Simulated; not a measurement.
## 1T-VSSe 3 layers, AA: dipole of the cell against applied field, fitted and tested on a withheld row

System: 1T-VSSe 3 layers, AA, 3 Se, 3 V and 3 S in the cell. Cell as run: a = 3.329, b = 3.329, c = 32.640 Å, angles 90.0, 90.0, 120.0°, 9 atoms. From the study “3-layer 1T-VSSe (AA) in a perpendicular field”.

Method: plane-wave DFT, LDA+U, built-in PAW; response to a field along the normal, atoms held. The program's warnings: filled band counts differ across k points, stability check not made and vacuum below Fermi. There is no gap over 0.03 eV, with or without the field. Spin-orbit coupling is left out.

Results; the value marked ? is withheld:

```csv
applied field (V/Å),dipole of the cell (e·Å)
-0.05,-0.0663
0,-0.0218
0.05,?
0.1,0.0671
0.2,0.1560
0.3,0.2449
```

Choose a law, fit it, and give the withheld dipole of the cell (applied field = 0.05 V/Å).

**Law.** In a weak field the induced dipole is proportional to the field, so the points should lie on a straight line whose intercept is the permanent dipole. In symbols, p = c0 + c1 F, with dipole of the cell in e·Å.

**Fit.** Least squares on 5 rows: the means are 0.11 for F and 0.07598 for the value; the sums about the means are Sxx = 0.082 and Sxy = 0.072906. So c1 = Sxy/Sxx = 0.889098 and c0 = 0.07598 − c1 × 0.11 = -0.021821.

```csv
applied field (V/Å),computed,fit,computed − fit
-0.05,-0.0663,-0.06628,-0.00002
0,-0.0218,-0.02182,0.00002
0.1,0.0671,0.06709,0.00001
0.2,0.1560,0.15600,0.00000
0.3,0.2449,0.24491,-0.00001
```

The slope, 0.889 e Å²/V, is the response of the cell; times 14.40 eV Å it is a polarisability volume α of 12.8 Å³. Over the cell's area of 9.597 Å², 4πα/A = 16.8 Å, which in a slab model is d (1 − 1/ε).

**Prediction.** At applied field = 0.05 V/Å the law predicts 0.02263 e·Å. The computed value is 0.0226 e·Å, within one unit of its last digit of the prediction. The row lies between fitted rows, so this is an interpolation. The miss is of the size of the rounding of the printed values.

Measured cost of this study's runs, whether or not they are used above (LDA+U, spin-polarised, VSeS, 9 atoms, k-mesh 18×18×1, cutoff 420 eV), all on 8 threads of Arm Neoverse V2, shared host:

| run | runs | wall time |
| --- | --- | --- |
| SCF, bands and DOS | 2 | 11 to 12 min each |
| SCF and bands | 4 | 11 min each |

[Logs are printed without paths, hosts, clocks, repeated set-up lines and the standing remarks that a program may print on its own settings, such as how far it seeks lower states.]

[Hosts, paths, dates, database ids (printed as entryN), source tags and the programs' standing remarks are cut or masked in the printed files.]

[Maps of the electrostatic potential energy from the program leave out the sawtooth potential of an applied field or a dipole correction, so their vacuum need not be flat; planar profiles and work functions include it.]
